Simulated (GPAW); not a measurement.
# Energy mapping worked by hand: 1 ML Cr on Au(001), 3 substrate layers

Can a spin model with one coupling foretell the energy of a further order of 1 ML Cr on Au(001), 3 substrate layers?

Main program and level: GPAW 26.7.0; PBE; plane waves with GPAW's PAW setups, scalar-relativistic.

**1. Starting point**

The cell holds 4 atoms: 3 Au and 1 Cr. Cell: a = 2.878 Å, b = 2.878 Å, c = 19.873 Å, α = 90.0°, β = 90.0°, γ = 90.0°. pseudomorphic film on the substrate's lattice, hard-sphere layer spacings, unrelaxed, 14 A of vacuum. Vacuum lies along c.

**2. The parallel order**

All energies count from this run.

order1.py

```python
import json
import numpy as np
from ase import Atoms
from ase.parallel import paropen, parprint
from gpaw import GPAW

atoms = Atoms(['Au', 'Au', 'Au', 'Cr'],
    cell=[[2.877925, 0.0, 0.0],
         [0.0, 2.877925, 0.0],
         [0.0, 0.0, 19.8732]],
    scaled_positions=[[0.0, 0.0, 0.352233],
         [0.5, 0.5, 0.454632],
         [0.0, 0.0, 0.557032],
         [0.5, 0.5, 0.647767]],
    pbc=True,
    magmoms=[0.0, 0.0, 0.0, 2.5])
atoms.calc = GPAW(mode={'name': 'pw', 'ecut': 500},
    xc='PBE',
    kpts={'size': (12, 12, 1), 'gamma': True},
    occupations={'name': 'fermi-dirac', 'width': 0.05},
    convergence={'density': 1e-05, 'energy': 1e-05},
    maxiter=250,
    symmetry={'tolerance': 1e-4},
    txt='order1.txt')
e = atoms.get_potential_energy(force_consistent=True)
res = {'free_energy': e, 'energy_sigma0': atoms.get_potential_energy(), 'fermi_energy': atoms.calc.get_fermi_level()}
res['moments'] = atoms.get_magnetic_moments().tolist()
res['total'] = atoms.get_magnetic_moment()
parprint('site moments (muB):', np.round(res['moments'], 3))
parprint(f"total moment: {res['total']:.3f} muB")
parprint(f'free energy: {e:.6f} eV')
atoms.calc.write('order1.gpw')
with paropen('results.json', 'w') as f:
    json.dump(res, f)
```

Started as:

```console
> OMP_NUM_THREADS=1 mpirun -n 4 gpaw python order1.py > order1.log
```

Numbers of over 12 decimals in the logs are rounded to 6 here.

What it wrote:

```text
site moments (muB): [0.006 0.004 0.073 3.549]
total moment: 4.473 muB
free energy: -16.678364 eV

--- order1.txt ---
Input parameters:
  mode=PW(ecut=500),
  convergence={'density': 1e-05, 'energy': 1e-05},
  kpts=MonkhorstPack(size=(12, 12, 1), gamma=True),
  maxiter=250,
  occupations=Occupations(name='fermi-dirac', width=0.05),
  symmetry=Symmetry(tolerance=0.0001),
  xc=XC(name='PBE')

[...]
|         16 |        -0.778 |     1.000 |        -0.743 |     1.000 |
|         17 |        -0.778 |     1.000 |        -0.633 |     1.000 |
[...]
|         25 |         5.201 |     0.000 |         5.647 |     0.000 |
|         26 |         5.899 |     0.000 |         6.115 |     0.000 |
|         27 |         7.307 |     0.000 |         7.596 |     0.000 |
|         28 |         8.447 |     0.000 |         8.857 |     0.000 |

No gap
No difference between direct/indirect transitions

[key lines of the parts left out:]
Free energy:     -16.678364
Converged in 24 steps
dipole moment: (-19.769216, -19.769216, 0.102199)  # |e|*Ang
Fermi level: 1.326
```

The job ended after 59 s (4 MPI ranks of Arm Neoverse V1, shared host; peak memory 0.97 GiB; 4 min of CPU time).

Spin moment in the augmentation sphere by atom:

| atom | spin moment in the augmentation sphere (μB) |
| --- | --- |
| Au1 | 0.01 |
| Au2 | 0.00 |
| Au3 | 0.07 |
| Cr4 | 3.55 |

Read from the output:

```
magnetization : 4.473 μB
final state   : ferromagnetic
```

After 24 cycles the largest moment stands at 3.55 μB.

**3. The orders used for the fit**

The other orders were run with the same settings, on meshes that hold the same points. Free energies (smearing 0.05 eV, its entropy term included) are divided by the number of Cr atoms; q is in fractions of the reciprocal vectors of the first run's cell.

| order | atoms | mesh | free energy (eV) | eV per Cr | largest moment (μB) |
| --- | --- | --- | --- | --- | --- |
| F + | 4 | 12×12×1 | -16.6784 | -16.6784 | 3.55 |
| AF q=(0,1/2,0) +- | 8 | 12×6×1 | -33.8528 | -16.9264 | 3.49 |

**4. Counting neighbours**

With E = −Σ J e_i·e_j over ordered pairs of unit vectors, turning a neighbour from parallel to opposed costs 2J a Cr atom. So an order lies 2 Σ n J over the parallel one, n being the opposed neighbours in each shell.

| shell | distance (Å) | neighbours | opposed in AF q=(0,1/2,0) +- | opposed in AF q=(1/2,1/2,0) +- |
| --- | --- | --- | --- | --- |
| J1 | 2.88 | 4 | 2 | 4 |
| J2 | 4.07 | 4 | 4 | 0 |

Only J1 is kept.

**5. Solving**

```
2 × 2 × J1 = -248.04 meV    (AF q=(0,1/2,0) +-)
J1 = -62.01 meV
```

**6. The test**

The couplings now give the orders that were left out:

```
2 × 4 × (-62.01) = -496.08 meV    (AF q=(1/2,1/2,0) +-)
```

The runs themselves:

| order | atoms | mesh | free energy (eV) | eV per Cr | largest moment (μB) | over the parallel order (meV) | foretold (meV) |
| --- | --- | --- | --- | --- | --- | --- | --- |
| AF q=(1/2,1/2,0) +- | 8 | 6×12×1 | -34.0495 | -17.0248 | 3.41 | -346.40 | -496.08 |

**7. One more shell**

The miss asks for the next shell, which takes one more order into the fit and leaves none for a test.

```
2 × 2 × J1 + 2 × 4 × J2 = -248.04 meV    (AF q=(0,1/2,0) +-)
2 × 4 × J1 = -346.40 meV    (AF q=(1/2,1/2,0) +-)
J1 = -43.30 meV
J2 = -9.36 meV
```

**8. Summary of results**

* J1 (Cr–Cr at 2.88 Å): -62.0 meV
* largest miss on the orders left out: 150 meV
* J1 with 2 shells: -43.3 meV
* J2 with 2 shells: -9.36 meV

**Reading.** The model misses the order left out by 150 meV, 43 % of the span of the orders, so it fails: these couplings alone don't describe the crystal. With the next shell added the couplings are J1 = -43.30 and J2 = -9.36 meV, untested. The first dropped shell that the test feels is J2 at 4.07 Å. The site moments spread by 4.0 % over the orders. In a metal couplings reach far, and the mesh was not tested. The couplings are effective ones: further shells with opposed neighbours are folded into them or show in the miss. No mean-field temperature is given: it needs a model that holds, an unfrustrated order and couplings in all three dimensions.

[Logs and program files are shortened in this print: banners, set-up blocks, solver, clock and traceback lines can be left out without a mark of their own.]

[Logs are printed without paths, hosts, clocks, repeated set-up lines and the standing remarks that a program may print on its own settings, such as how far it seeks lower states.]

[Hosts, paths, dates, database ids (printed as entryN), source tags and the programs' standing remarks are cut or masked in the printed files.]

[Where a cell is said to come from a database of computed structures, the database is the Materials Project.]
